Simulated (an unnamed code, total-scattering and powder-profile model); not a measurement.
# Cell from a noisy scan: Bi2As

Simulated profile: kinematic lines, pseudo-Voigt shape with a Gaussian part from the instrument and a Lorentzian part 0.9λ/(D cos θ) + 4ε tan θ from the sample; no absorption or asymmetry.

Set-up: Cu Kα1+Kα2 X-rays, λ = 1.5406 Å (Kα1); 5° to 75° in steps of 0.01°; instrument width H² = U tan²θ + V tan θ + W with U = 0.00381, V = -0.00297, W = 0.00574 deg²; strongest peak 3000 counts, Poisson noise, background 0.5 % of it at low angle. The phase is pure Bi2As. A made-up structure: cell and coordinates come from a PBE relaxation of a made-up starting structure. Peaks picked from the smoothed scan:

```csv
2θ (°),height,FWHM (°)
9.508,4.4,0.086
19.092,8.9,0.088
20.775,5.7,0.093
24.835,18.7,0.104
28.788,48.1,0.113
30.322,100.0,0.116
31.498,7.6,0.122
34.710,41.5,0.088
41.073,35.9,0.078
41.178,18.2,0.050
45.661,3.2,0.075
46.442,1.1,0.080
48.598,5.9,0.074
48.907,35.3,0.076
49.037,16.8,0.063
50.923,35.4,0.074
51.059,17.7,0.065
52.665,3.7,0.071
52.804,1.7,0.068
57.740,4.9,0.065
57.897,2.4,0.060
58.457,2.0,0.076
59.480,11.5,0.075
59.630,9.0,0.081
59.775,2.2,0.053
63.076,1.3,0.075
65.520,1.7,0.119
65.755,3.6,0.090
65.931,1.7,0.086
67.403,15.4,0.075
67.591,7.3,0.070
68.227,17.7,0.075
68.419,8.8,0.071
68.869,0.9,0.070
70.747,9.0,0.080
70.947,4.8,0.073
73.911,2.2,0.070
74.136,1.1,0.082
74.943,8.5,0.061
```

Picked widths are read at half the prominence, so those of peaks with close neighbours or at the end of the range are artefacts. Some picked peaks are Kα2 partners.

Q: What cell do the peaks give, and how far can it be trusted?

On tetragonal axes (1/d² = (h² + k²)/a² + l²/c²) the peaks free of neighbours at other d are 9.508° = 002, 19.092° = 004, 20.775° = 101, 24.835° = 103, 30.322° = 112, 31.498° = 105, 34.710° = 114, 41.073° = 200, 45.661° = 204, 50.923° = 206, 52.665° = 215, 57.740° = 1 1 10, 58.457° = 1 0 11, 67.403° = 226, 68.227° = 312, 70.747° = 314, 73.911° = 2 1 11. Least squares on the picked positions gives a = 4.3916 Å, c = 18.5946 Å, r.m.s. 0.0055° in 2θ. The other picked peaks are weak, overlap or lie at the end of the range, and are left out of the fit. Where Kα1 and Kα2 aren't resolved the maximum lies above the Kα1 position, which biases the cell low.

The simulation used a = 4.3918 Å, c = 18.5953 Å in I4/mmm, with an ideal sample; 38 lines above 0.2 % of the strongest lie in the range and 39 maxima were picked. The fitted edges miss the true ones by up to 0.0007 Å.

All indices obey h+k+l=2n, so the lattice is body-centred (I). The space group sets no further condition on zones or rows. Absences alone leave I4, I-4, I4/m, I422, I4mm, I-4m2, I-42m and I4/mmm; intensities must choose among them.

Cost of the run (unnamed code, cell relaxation, PBE, Bi2As, 6 atoms, k-mesh 9×9×9, cutoff 420 eV): 72 s of wall time on 4 threads of Arm Neoverse V2, shared host.

[Logs are printed without paths, hosts, clocks, repeated set-up lines and the standing remarks that a program may print on its own settings, such as how far it seeks lower states.]

[A formula made up here can match a known compound.]
